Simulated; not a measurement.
# Nb(100) / 5 layers CaO / Nb(100) under bias

How much leaks through the barrier in Nb(100) / 5 layers CaO / Nb(100)?

Program: an electronic-structure code. Level of theory: plane-wave DFT, PBE+D3(BJ), PAW files; relaxation of a short slab with its lowest layers held; PAW set soft_1, in the first sound run; inputs show where later runs differ. Results are calculated unless marked as measured.

## 1. The structure

The cell holds 18 atoms: 8 Nb, 5 O and 5 Ca. Its edges and angles: a = 3.306 Å, b = 3.306 Å, c = 39.442 Å, α = 90.0°, β = 90.0°, γ = 90.0°. It derives from CaO and Nb. Vacuum lies along c.

## 2. Relaxation of a short slab

The distances at the junction aren't known in advance. A short slab of four layers a side finds them cheaply; its lowest layers are held. D3(BJ) dispersion is added in case the barrier binds weakly; it also acts between the metal's atoms, where it tends to overbind.

The input, input.yaml:

```yaml
crystal:
  lattice:
    - [3.3063, 0.0, 0.0]
    - [0.0, 3.3063, 0.0]
    - [0.0, 0.0, 39.4424280843]
  atoms:
    - { symbol: Nb, position: [0.5, 0.5, 0.1521204523] }
    - { symbol: Nb, position: [0.0, 0.0, 0.1940334399] }
    - { symbol: Nb, position: [0.5, 0.5, 0.2359464275] }
    - { symbol: Nb, position: [0.0, 0.0, 0.2778594152] }
    - { symbol: O, position: [0.0, 0.0, 0.3364681269] }
    - { symbol: Ca, position: [0.5, 0.5, 0.3364681269] }
    - { symbol: O, position: [0.5, 0.5, 0.3992190069] }
    - { symbol: Ca, position: [0.0, 0.0, 0.3992190069] }
    - { symbol: O, position: [0.0, 0.0, 0.4619698869] }
    - { symbol: Ca, position: [0.5, 0.5, 0.4619698869] }
    - { symbol: O, position: [0.5, 0.5, 0.524720767] }
    - { symbol: Ca, position: [0.0, 0.0, 0.524720767] }
    - { symbol: O, position: [0.0, 0.0, 0.587471647] }
    - { symbol: Ca, position: [0.5, 0.5, 0.587471647] }
    - { symbol: Nb, position: [0.0, 0.0, 0.6460803587] }
    - { symbol: Nb, position: [0.5, 0.5, 0.6879933463] }
    - { symbol: Nb, position: [0.0, 0.0, 0.7299063339] }
    - { symbol: Nb, position: [0.5, 0.5, 0.7718193215] }
kpoints:
  mp_grid: { grid: [8, 8, 1] }
hamiltonian:
  xc: pbe
  dispersion: d3bj
  pseudopotentials: { kind: paw, paw: { folder: soft_1 } }
scf:
  occupations: { method: fermi_dirac, width: 0.1 }
relax:
  f_tol: 0.03
  max_steps: 80
  constraints: [{ sites: [0, 1] }]
output:
  write_potential: true
  write_density: true
  volumetric_format: npy
```

Launch:

```sh
dft run input.yaml --threads 4 --pin off --max-ram 15360MiB --backend cpu --events-out ev --progress --plain --runs-dir out
```

Numbers of over 12 decimals in the logs are rounded to 6 here.

Output:

```text
Warning: crystal.symmetry: narrowed to the stabiliser of the relax constraints — unitary ops 16 → 8; lowered at sites 0, 1, 16, 17 (the operations that carried what is held of a site onto what its image site leaves free; the constrained walk keeps no symmetry that its constraints do not admit)
Engine: dft, aarch64-unknown-linux-gnu
Pseudopotentials: kind: paw
Pseudopotential: Nb, paw, valence charge 13, recommended cutoff 420 eV (normal), soft_1/Nb.paw
Pseudopotential: O, paw, valence charge 6, recommended cutoff 420 eV (normal), soft_1/O.paw
Pseudopotential: Ca, paw, valence charge 10, recommended cutoff 420 eV (normal), soft_1/Ca.paw
Functional definition: PBE
  parameter kappa = 0.804
  parameter beta = 0.066725
  exchange = pbe_x(kappa = kappa, mu = beta*pi^2/3)
  correlation = pbe_c(beta = beta)
Crystal: 18 atoms, lattice volume = 431.170 Å³
Basis set: ecut = 420 eV, 8515 PW (Γ), exchange–correlation on 48×48×540 points (8 copies of the dense FFT grid, shifted against one another)
Bands: 111, of which v1, the nominal top of the filled ones, is band 92 counted from 1 (91 counted from 0)
Symmetry: 8 space group operations
k-points: 15 of 64
Non-local potential: Nb, projectors of the file, l = 0: 3, l = 1: 2, l = 2: 2, l = 3: 1
Non-local potential: O, projectors of the file, l = 0: 2, l = 1: 2, l = 2: 1
Non-local potential: Ca, projectors of the file, l = 0: 3, l = 1: 2, l = 2: 2
PAW form: soft (Blöchl's): semilocal exchange-correlation on the pseudo side does not see the compensation charge
PAW one-centre angular grid: Nb, 590 points (default); XC on 64 Gauss nodes
PAW one-centre angular grid: O, 110 points (default); XC on 64 Gauss nodes
PAW one-centre angular grid: Ca, 110 points (default); XC on 64 Gauss nodes
Initial density: superposition of atomic densities (neutral atoms: chi_scale 0, normalization atom)
Initial wavefunctions: pseudopotential atomic-orbital guess
Functional: x = pbe(κ = 0.804, μ = 0.219515), c = pbe(β = 0.066725)
SCF iter   1: F=—  HF=-48377.258510 eV  |F-HF|=—  |Δ(HF+E_count)|=         —  Δρ=1.02e-1  dr2=2.80e2  ethr=3.10e-3  ⟨swp⟩=15.0  Hψ=10572  notcnv=0
preconditioner: auto → LDOS  [metal: Δε(μ)=0.022 eV  Ē_g=6.229 eV  σ=0.100 eV  W_gap=0.05  n_scr=96 (ndim 8)  ℏωp=15.0 eV  f_vac=0.290  D(μ)=11.87/eV (n_scr^D=88)  β→1.0]
SCF iter   2: F=—  HF=-48383.431166 eV  |F-HF|=—  |Δ(HF+E_count)|=    6.17e0  Δρ=1.50e-1  dr2=1.05e3  ethr=3.10e-3  ⟨swp⟩=15.1  Hψ=12695  notcnv=0  defer=9  recentre
SCF iter   3: F=—  HF=-48361.359964 eV  |F-HF|=—  |Δ(HF+E_count)|=    2.21e1  Δρ=4.15e-2  dr2=5.89e1  ethr=3.10e-3  ⟨swp⟩=12.0  Hψ=7918  notcnv=0  defer=12
SCF iter   4: F=—  HF=-48358.830065 eV  |F-HF|=—  |Δ(HF+E_count)|=    2.53e0  Δρ=8.54e-3  dr2=2.14e0  ethr=3.10e-3  ⟨swp⟩=7.8  Hψ=3663  notcnv=0  defer=14
SCF iter   5: F=—  HF=-48358.670457 eV  |F-HF|=—  |Δ(HF+E_count)|=   1.60e-1  Δρ=8.18e-3  dr2=6.13e-1  ethr=1.16e-3  ⟨swp⟩=7.4  Hψ=4022  notcnv=1  defer=13
SCF iter   6: F=—  HF=-48358.636575 eV  |F-HF|=—  |Δ(HF+E_count)|=   3.39e-2  Δρ=7.15e-3  dr2=5.03e-1  ethr=3.33e-4  ⟨swp⟩=5.3  Hψ=3371  notcnv=0  defer=11
SCF iter   7: F=—  HF=-48358.600304 eV  |F-HF|=—  |Δ(HF+E_count)|=   3.63e-2  Δρ=2.05e-3  dr2=7.19e-2  ethr=2.74e-4  ⟨swp⟩=2.5  Hψ=2651  notcnv=0  defer=3
SCF iter   8: F=—  HF=-48358.592490 eV  |F-HF|=—  |Δ(HF+E_count)|=   7.81e-3  Δρ=8.12e-4  dr2=1.81e-2  ethr=3.91e-5  ⟨swp⟩=2.7  Hψ=2279  notcnv=0  defer=4
SCF iter   9: F=—  HF=-48358.591249 eV  |F-HF|=—  |Δ(HF+E_count)|=   1.24e-3  Δρ=9.73e-4  dr2=7.09e-3  ethr=9.85e-6  ⟨swp⟩=2.7  Hψ=2441  notcnv=0  defer=2
SCF iter  10: F=—  HF=-48358.590794 eV  |F-HF|=—  |Δ(HF+E_count)|=   4.56e-4  Δρ=2.17e-4  dr2=2.75e-4  ethr=3.85e-6  ⟨swp⟩=2.5  Hψ=2327  notcnv=0  defer=2
SCF iter  11: F=—  HF=-48358.590850 eV  |F-HF|=—  |Δ(HF+E_count)|=   5.66e-5  Δρ=9.73e-5  dr2=1.26e-4  ethr=1.49e-7  ⟨swp⟩=3.0  Hψ=2571  notcnv=0  defer=2
SCF iter  12: F=-48358.590862 eV  HF=-48358.590873 eV  |F-HF|=1.01e-5  |Δ(HF+E_count)|=   2.23e-5  Δρ=4.47e-5  dr2=1.71e-5  ethr=1.22e-8  ⟨swp⟩=12.8  Hψ=15380  notcnv=0
SCF 1 converged in 12 iterations: F = -48358.590862 eV  dr2 = 1.71e-5
  greatest PAW one-centre occupation: 0.998 electrons in one spin orbital (limit 2), on the Nb atom at site 1 (counted from 0), in its partial waves of l = 0
relax step   1: F+E_penalty+E_count = -48358.59086249 eV  Δ(F+E_penalty+E_count) = +0.000e0 eV  max|allowed force component| = 9.316e-1 eV/Å  Δτ_max = 0.0000 Å  (12 SCF iters, dr2 threshold 2.25e-5 eV, accepted)
Initial density: handed on by an earlier stage of this run
Initial wavefunctions: those handed on with the density
iter 1 solved again at ethr=2.06e-3 eV; its pass at ethr=3.10e-3 eV (dr2=3.80e0 eV) is discarded
SCF iter   1: F=—  HF=-48358.850394 eV  |F-HF|=—  |Δ(HF+E_count)|=         —  Δρ=9.76e-3  dr2=3.67e0  ethr=2.06e-3  ⟨swp⟩=1.0  Hψ=6061  notcnv=0  defer=3
preconditioner: auto → LDOS  [metal: Δε(μ)=0.016 eV  Ē_g=6.524 eV  σ=0.100 eV  W_gap=0.04  n_scr=96 (ndim 8)  ℏωp=16.0 eV  f_vac=0.298  D(μ)=15.14/eV (n_scr^D=114)  β→1.0]
SCF iter   2: F=—  HF=-48358.757345 eV  |F-HF|=—  |Δ(HF+E_count)|=   9.30e-2  Δρ=3.79e-3  dr2=1.06e-1  ethr=2.00e-3  ⟨swp⟩=2.7  Hψ=2190  notcnv=0  defer=3
SCF iter   3: F=—  HF=-48358.748095 eV  |F-HF|=—  |Δ(HF+E_count)|=   9.25e-3  Δρ=1.76e-3  dr2=3.48e-2  ethr=5.77e-5  ⟨swp⟩=2.4  Hψ=3476  notcnv=0  defer=4
SCF iter   4: F=—  HF=-48358.745341 eV  |F-HF|=—  |Δ(HF+E_count)|=   2.75e-3  Δρ=9.93e-4  dr2=9.11e-3  ethr=1.89e-5  ⟨swp⟩=2.0  Hψ=2268  notcnv=0  defer=4
SCF iter   5: F=—  HF=-48358.744684 eV  |F-HF|=—  |Δ(HF+E_count)|=   6.57e-4  Δρ=5.49e-4  dr2=1.98e-3  ethr=4.95e-6  ⟨swp⟩=2.1  Hψ=2004  notcnv=0  defer=4
SCF iter   6: F=—  HF=-48358.744461 eV  |F-HF|=—  |Δ(HF+E_count)|=   2.23e-4  Δρ=1.63e-4  dr2=3.07e-4  ethr=1.08e-6  ⟨swp⟩=2.4  Hψ=2279  notcnv=0  defer=4
SCF iter   7: F=—  HF=-48358.744445 eV  |F-HF|=—  |Δ(HF+E_count)|=   1.57e-5  Δρ=8.87e-5  dr2=7.31e-5  ethr=1.67e-7  ⟨swp⟩=2.4  Hψ=2294  notcnv=0  defer=4
SCF iter   8: F=-48358.744424 eV  HF=-48358.744447 eV  |F-HF|=2.27e-5  |Δ(HF+E_count)|=   1.49e-6  Δρ=6.77e-5  dr2=3.01e-5  ethr=2.95e-8  ⟨swp⟩=13.5  Hψ=16413  notcnv=0
SCF 2 converged in 8 iterations: F = -48358.744424 eV  dr2 = 3.01e-5
relax step   2: F+E_penalty+E_count = -48358.74442411 eV  Δ(F+E_penalty+E_count) = -1.536e-1 eV  max|allowed force component| = 2.157e-1 eV/Å  Δτ_max = 0.1948 Å  (8 SCF iters, dr2 threshold 5.42e-5 eV, accepted)
SCF iter   1: F=—  HF=-48359.091676 eV  |F-HF|=—  |Δ(HF+E_count)|=         —  Δρ=1.54e-2  dr2=1.32e1  ethr=3.10e-3  ⟨swp⟩=6.2  Hψ=4275  notcnv=0  defer=4
[...]
SCF iter   8: F=—  HF=-48358.816737 eV  |F-HF|=—  |Δ(HF+E_count)|=   8.00e-6  Δρ=1.11e-4  dr2=5.29e-5  ethr=6.37e-8  ⟨swp⟩=3.0  Hψ=2404  notcnv=0  defer=6
SCF iter   9: F=-48358.816727 eV  HF=-48358.816727 eV  |F-HF|=5.66e-7  |Δ(HF+E_count)|=   1.01e-5  Δρ=1.52e-5  dr2=1.39e-6  ethr=1.58e-9  ⟨swp⟩=11.0  Hψ=14456  notcnv=0
SCF 3 converged in 9 iterations: F = -48358.816727 eV  dr2 = 1.39e-6
relax step   3: F+E_penalty+E_count = -48358.81672724 eV  Δ(F+E_penalty+E_count) = -7.230e-2 eV  max|allowed force component| = 2.424e-1 eV/Å  Δτ_max = 0.1943 Å  (9 SCF iters, dr2 threshold 2.91e-6 eV, accepted)
[...]
relax step   4: F+E_penalty+E_count = -48358.88119794 eV  Δ(F+E_penalty+E_count) = -6.447e-2 eV  max|allowed force component| = 1.355e-1 eV/Å  Δτ_max = 0.2000 Å  (10 SCF iters, dr2 threshold 3.67e-6 eV, accepted)
[...]
relax step   5: F+E_penalty+E_count = -48358.91851528 eV  Δ(F+E_penalty+E_count) = -3.732e-2 eV  max|allowed force component| = 1.085e-1 eV/Å  Δτ_max = 0.1953 Å  (9 SCF iters, dr2 threshold 5.74e-6 eV, accepted)
[...]
relax step   6: F+E_penalty+E_count = -48358.93013504 eV  Δ(F+E_penalty+E_count) = -1.162e-2 eV  max|allowed force component| = 1.186e-1 eV/Å  Δτ_max = 0.1949 Å  (10 SCF iters, dr2 threshold 3.68e-6 eV, accepted)
[...]
relax step   7: F+E_penalty+E_count = -48358.93147646 eV  Δ(F+E_penalty+E_count) = -1.341e-3 eV  max|allowed force component| = 3.333e-2 eV/Å  Δτ_max = 0.0254 Å  (7 SCF iters, dr2 threshold 9.02e-6 eV, accepted)
SCF iter   1: F=—  HF=-48358.932012 eV  |F-HF|=—  |Δ(HF+E_count)|=         —  Δρ=7.16e-4  dr2=3.23e-2  ethr=3.85e-5  ⟨swp⟩=2.0  Hψ=2815  notcnv=0  defer=8
preconditioner: auto → LDOS  [metal: Δε(μ)=0.013 eV  Ē_g=11.256 eV  σ=0.100 eV  W_gap=0.03  n_scr=96 (ndim 8)  ℏωp=18.7 eV  f_vac=0.316  D(μ)=15.00/eV (n_scr^D=114)  β→1.0]
SCF iter   2: F=—  HF=-48358.931529 eV  |F-HF|=—  |Δ(HF+E_count)|=   4.83e-4  Δρ=2.49e-4  dr2=2.72e-3  ethr=1.76e-5  ⟨swp⟩=1.0  Hψ=1920  notcnv=0  defer=8
SCF iter   3: F=—  HF=-48358.931506 eV  |F-HF|=—  |Δ(HF+E_count)|=   2.26e-5  Δρ=1.91e-4  dr2=3.44e-4  ethr=1.48e-6  ⟨swp⟩=2.0  Hψ=2187  notcnv=0  defer=8
SCF iter   4: F=—  HF=-48358.931476 eV  |F-HF|=—  |Δ(HF+E_count)|=   3.01e-5  Δρ=1.30e-4  dr2=8.47e-5  ethr=1.87e-7  ⟨swp⟩=2.1  Hψ=2730  notcnv=0  defer=8
SCF iter   5: F=—  HF=-48358.931580 eV  |F-HF|=—  |Δ(HF+E_count)|=   1.04e-4  Δρ=3.02e-5  dr2=9.20e-6  ethr=4.60e-8  ⟨swp⟩=2.1  Hψ=2480  notcnv=0  defer=8
SCF iter   6: F=—  HF=-48358.931580 eV  |F-HF|=—  |Δ(HF+E_count)|=   2.76e-8  Δρ=9.60e-6  dr2=1.69e-6  ethr=5.00e-9  ⟨swp⟩=2.1  Hψ=2236  notcnv=0  defer=8
SCF iter   7: F=—  HF=-48358.931581 eV  |F-HF|=—  |Δ(HF+E_count)|=   1.78e-7  Δρ=3.96e-6  dr2=2.49e-7  ethr=9.17e-10  ⟨swp⟩=2.1  Hψ=2110  notcnv=0  defer=8
SCF iter   8: F=-48358.931581 eV  HF=-48358.931581 eV  |F-HF|=3.11e-8  |Δ(HF+E_count)|=   8.18e-9  Δρ=2.94e-6  dr2=4.91e-8  ethr=5.43e-11  ⟨swp⟩=10.5  Hψ=12073  notcnv=0
SCF 8 converged in 8 iterations: F = -48358.931581 eV  dr2 = 4.91e-8
relax step   8: F+E_penalty+E_count = -48358.93158061 eV  Δ(F+E_penalty+E_count) = -1.041e-4 eV  max|allowed force component| = 4.649e-3 eV/Å  Δτ_max = 0.0092 Å  (8 SCF iters, accepted)
NSCF: frozen V_eff on 15 k-points
the band table was solved once a step of the walk had ended and its energy, with any forces and stress, was formed, with the checks that follow a solve (7989 applications of the Hamiltonian). They found nothing against the state; the energy, forces and stress were not computed again (output.eigenvalues in the input reference)
WARN: The output density's exchange-correlation potential varies sharply where the density is thin. Do not read a vacuum level from v_tot or v_xc, or from such a field of the output density. On a cell that repeats whose density bears no net charge and no dipole along the vacuum's axis use v_es (v_loc + v_h of the components); under efield.dipole_correction with no amplitude use v_es + v_field, which holds any externa [...]
SCF converged after 8 iterations
Free energy (F): -48358.931581 eV
Harris-Foulkes:  -48358.931581 eV  (|F-HF|=3.11e-8)
Internal energy: -48358.443616 eV  (E = F + TS)
E sigma→0 (E₀):  -48358.687598 eV
Entropy (-TS):   -0.487965 eV (-27.109 meV/atom)
Fermi energy:    8.360709 eV
--- Per-component energies (eV) ---
  E_band       = -2262.236920
  E_kinetic    = 5120.161322
  E_local      = -221293.330154  (includes V_loc(G=0)·N_el)
  E_nonlocal   = 1477.349262
  E_hartree    = 108411.297046
  E_xc         = -2332.752147
  E_vxc        = -2868.509515  (∫ρ·V_xc dr)
  E_paw        = -29798.786939  (= ΣΔE_a)
  E_vpaw       = -1520.465392  (= ΣTr[D̂ρ^β])
  E_aug_tail   = 0.004102  (compensation charges beyond the density's cutoff)
  E_ewald      = 90065.169839
  E_disp       = -7.555948  (pairwise vdW)
  E_smearing   = -0.487965  (= −TS)
  E_closure    = -0.000000  (closes the sum)
  Σ components = -48358.931581   (vs F -48358.931581, Δ=0.00e0)
--- Forces (eV/Å), atoms counted from 1 ---
  atom   1  Nb     0.00000000     0.00000000     0.85819939
  atom   2  Nb    -0.00000000    -0.00000000    -0.86132476
  atom   3  Nb     0.00000000    -0.00000000     0.00262661
  atom   4  Nb     0.00000000    -0.00000000     0.00118950
  atom   5  O      0.00000000    -0.00000000     0.00322038
  atom   6  Ca    -0.00000000     0.00000000    -0.00026464
  atom   7  O      0.00000000     0.00000000     0.00184023
  atom   8  Ca    -0.00000000    -0.00000000    -0.00464882
  atom   9  O      0.00000000     0.00000000     0.00159675
  atom  10  Ca    -0.00000000     0.00000000    -0.00227940
  atom  11  O      0.00000000     0.00000000     0.00173859
  atom  12  Ca    -0.00000000     0.00000000    -0.00062153
  atom  13  O      0.00000000    -0.00000000     0.00219944
  atom  14  Ca    -0.00000000    -0.00000000    -0.00179526
  atom  15  Nb     0.00000000     0.00000000     0.00007539
  atom  16  Nb    -0.00000000     0.00000000    -0.00057256
  atom  17  Nb     0.00000000     0.00000000     0.00124647
  atom  18  Nb    -0.00000000    -0.00000000    -0.00244611
  max |Σ_I F_I| component: 2.03e-5 eV/Å
--- Band table (eV; the first three rows and the last of 15) ---
  k-point 0: bands = [... 88 lower, 8.4809, 8.5132, 8.5132, 8.5838, 8.6204, 8.6204, 8.7835, 8.7835, ... 15 higher]
  k-point 1: bands = [... 88 lower, 8.0834, 8.2588, 8.2659, 8.3780, 8.7888, 8.8421, 8.8948, 8.9087, ... 15 higher]
  k-point 2: bands = [... 88 lower, 7.6788, 7.7276, 8.2500, 8.3579, 8.5154, 8.6757, 8.7109, 8.8406, ... 15 higher]
  k-point 14: bands = [... 88 lower, 7.7597, 7.7597, 7.8196, 7.8196, 8.9286, 8.9286, 9.2792, 9.2792, ... 15 higher]
--- Relaxed structure (8 steps of the walk, 8 accepted, 0 SCFs on fresh bases) ---
  F+E_penalty+E_count = -48358.93158061 eV   max|allowed force component| = 4.649e-3 eV/Å
  atoms:
    - { symbol: Nb, position: [0.500000, 0.500000, 0.152120] }
    - { symbol: Nb, position: [0.0, 0.0, 0.194033] }
    - { symbol: Nb, position: [0.500000, 0.500000, 0.235080] }
    - { symbol: Nb, position: [-1.0160879168633773e-17, 0, 0.273476] }
    - { symbol: O, position: [-1.5651517457068295e-17, 0, 0.329715] }
    - { symbol: Ca, position: [0.500000, 0.500000, 0.329798] }
    - { symbol: O, position: [0.500000, 0.500000, 0.391218] }
    - { symbol: Ca, position: [-1.864056265693141e-17, 0, 0.391177] }
    - { symbol: O, position: [-2.2068414677324772e-17, 0, 0.452448] }
    - { symbol: Ca, position: [0.500000, 0.500000, 0.452398] }
    - { symbol: O, position: [0.500000, 0.500000, 0.513667] }
    - { symbol: Ca, position: [-2.5740954236801074e-17, 0, 0.513615] }
    - { symbol: O, position: [-2.848167957090122e-17, 0.0, 0.575183] }
    - { symbol: Ca, position: [0.500000, 0.500000, 0.575001] }
    - { symbol: Nb, position: [-3.443793955279811e-17, 0, 0.631222] }
    - { symbol: Nb, position: [0.500000, 0.500000, 0.669086] }
    - { symbol: Nb, position: [-4.3174121093226675e-17, 0, 0.711279] }
    - { symbol: Nb, position: [0.500000, 0.500000, 0.748255] }
```

Elapsed: 4.1 min, on 4 threads of Arm Neoverse V1, shared host; peak memory 1.4 GiB; 16 min of CPU time.

Step by step:

```
step  energy less that of the first step (eV)  largest force component (eV/Å)
   1                                   0.0000                          0.9316
   2                                  -0.1536                          0.2157
   3                                  -0.2259                          0.2424
   4                                  -0.2903                          0.1355
   5                                  -0.3277                          0.1085
   6                                  -0.3393                          0.1186
   7                                  -0.3406                          0.0333
   8                                  -0.3407                          0.0046
```

The atoms that moved most (Å):

```
atom     dx     dy      dz  length
Nb18  0.000  0.000  -0.929   0.929
Nb16  0.000  0.000  -0.746   0.746
Nb17  0.000  0.000  -0.735   0.735
Nb15  0.000  0.000  -0.586   0.586
Ca14  0.000  0.000  -0.492   0.492
 O13  0.000  0.000  -0.485   0.485
Ca12  0.000  0.000  -0.438   0.438
 O11  0.000  0.000  -0.436   0.436
```

This step gave:

```yaml
free_energy: -48358.9316 eV
energy_at_zero_smearing: -48358.6876 eV
fermi_energy: 8.361 eV
```

The largest force component on a free atom ends at 0.0046 eV/Å, under the tolerance of 0.03, after 8 steps.

[end of part 1 of 2]

[Logs are printed without paths, hosts, clocks, repeated set-up lines and the standing remarks that a program may print on its own settings, such as how far it seeks lower states.]

[Hosts, paths, dates, database ids (printed as entryN), source tags and the programs' standing remarks are cut or masked in the printed files.]
